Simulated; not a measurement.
# Band edges and screening of 1T-BiX₂ layers

How do lattice constant, gap, band edges against the vacuum and out-of-plane screening change with the anion?

**Method.** Plane waves with PAW datasets (the program's set soft_2), PBE with D3(BJ) or D4 dispersion as listed, spin-polarised where a moment is listed. Cell and atoms are relaxed, then single points with 18 Å of vacuum and a dipole correction give the bands along the symmetry path and the vacuum levels; the slope of the dipole p over the fields up to 0.1 V/Å along the normal (atoms held, so electronic screening alone; stronger fields, where run, are left out of the fit) is quoted as p/(ε₀AE), the thickness of a perfect conductor with the same dipole.

The runs side by side:

| layer | upper / lower face | dispersion | moment (μB a cell) | a (Å) | gap (eV) | ionisation energy (eV) | affinity (eV) | work function (eV) | vacuum step (eV) | outer atoms apart (Å) | equivalent conductor (Å) |
| --- | --- | --- | --- | --- | --- | --- | --- | --- | --- | --- | --- |
| 1T-BiSCl | S / Cl | D3 | - | 4.02 | 1.87 | 6.69 | 4.82 | - | −0.29 | 3.22 | 4.68 |
| 1T-BiSBr | S / Br | D3 | - | 4.05 | 1.84 | 6.58 | 4.74 | - | −0.01 | 3.39 | 5.06 |
| 1T-BiSeBr | Se / Br | D3 | - | 4.12 | 1.65 | 6.15 | 4.49 | - | −0.36 | 3.50 | 5.30 |
| 1T-BiSI | S / I | D3 | - | 4.13 | 2.00 | 6.49 | 4.49 | - | +0.45 | 3.55 | 5.50 |
| 1T-BiTeBr | Te / Br | D3 | - | 4.27 | 1.73 | 5.71 | 3.98 | - | −0.79 | 3.61 | 5.62 |
| 1T-BiTeI | Te / I | D3 | - | 4.34 | 1.63 | 5.54 | 3.92 | - | −0.37 | 3.82 | 6.11 |

**Answer.** The rows are sorted by lattice constant, from 4.02 Å (1T-BiSCl) to 4.34 Å (1T-BiTeI). All of the 6 layers have a gap over 0.05 eV, from 1.63 eV (1T-BiTeI) to 2.00 eV (1T-BiSI). The equivalent conductor thickness less the distance between the outer atoms runs from +1.5 to +2.3 Å. The gap shows no steady trend with the lattice constant. Ionisation energies on the upper face run from 5.54 eV (1T-BiTeI) to 6.69 eV (1T-BiSCl). Layers without a mirror or inversion between their faces carry a dipole and a step between the vacuum levels, largest in 1T-BiTeBr, 0.79 eV.

What the numbers leave out: PBE gaps usually lie under quasiparticle gaps, and spin-orbit coupling and excitons are left out. The layers are built from prototypes, and no phonons were run to test their stability; OH-capped layers and open-shell layers run without spin are not listed. In the rows with elements from Sb on, spin-orbit coupling can change gaps by tenths of an eV and, with Bi, reorder the bands. Edges and work functions are for the upper face; the vacuum step is the upper vacuum level less the lower. The table is a selection: not every member that was run is listed.

Measured cost of this study's runs, whether or not they are used above (PBE-D3(BJ), 3 atoms, k-mesh 12×12×1, cutoff 420 eV), on shared hosts:

| run | formula | hardware | runs | wall time |
| --- | --- | --- | --- | --- |
| cell relaxation | BiSCl | 2 threads of Intel Xeon 6975P-C (Granite Rapids) | 1 | 38 s |
| SCF, bands and DOS | BiSCl | 2 threads of Intel Xeon 6975P-C (Granite Rapids) | 1 | 5.8 s |
| SCF and bands | BiSCl | 2 threads of Intel Xeon 6975P-C (Granite Rapids) | 2 | 5.8 to 5.9 s each |
| cell relaxation | BiSBr; BiSeBr | 2 threads of Intel Xeon Platinum 8259CL at 2.50GHz (Skylake/Cascade Lake) | 2 | 72 to 99 s each |
| SCF, bands and DOS | BiSBr; BiSeBr | 2 threads of Intel Xeon Platinum 8259CL at 2.50GHz (Skylake/Cascade Lake) | 2 | 10 to 14 s each |
| SCF and bands | BiSBr; BiSeBr | 2 threads of Intel Xeon Platinum 8259CL at 2.50GHz (Skylake/Cascade Lake) | 4 | 11 to 14 s each |
| cell relaxation | BiSI; BiTeI | 2 threads of Intel Xeon Platinum 8488C (Sapphire Rapids) | 2 | 72 to 96 s each |
| SCF, bands and DOS | BiSI; BiTeI | 2 threads of Intel Xeon Platinum 8488C (Sapphire Rapids) | 2 | 9.3 to 15 s each |
| SCF and bands | BiSI; BiTeI | 2 threads of Intel Xeon Platinum 8488C (Sapphire Rapids) | 4 | 9.8 to 16 s each |
| cell relaxation | BiTeBr | 2 threads of Arm Neoverse V2 | 1 | 91 s |
| SCF, bands and DOS | BiTeBr | 2 threads of Arm Neoverse V2 | 1 | 14 s |
| SCF and bands | BiTeBr | 2 threads of Arm Neoverse V2 | 2 | 14 to 15 s each |
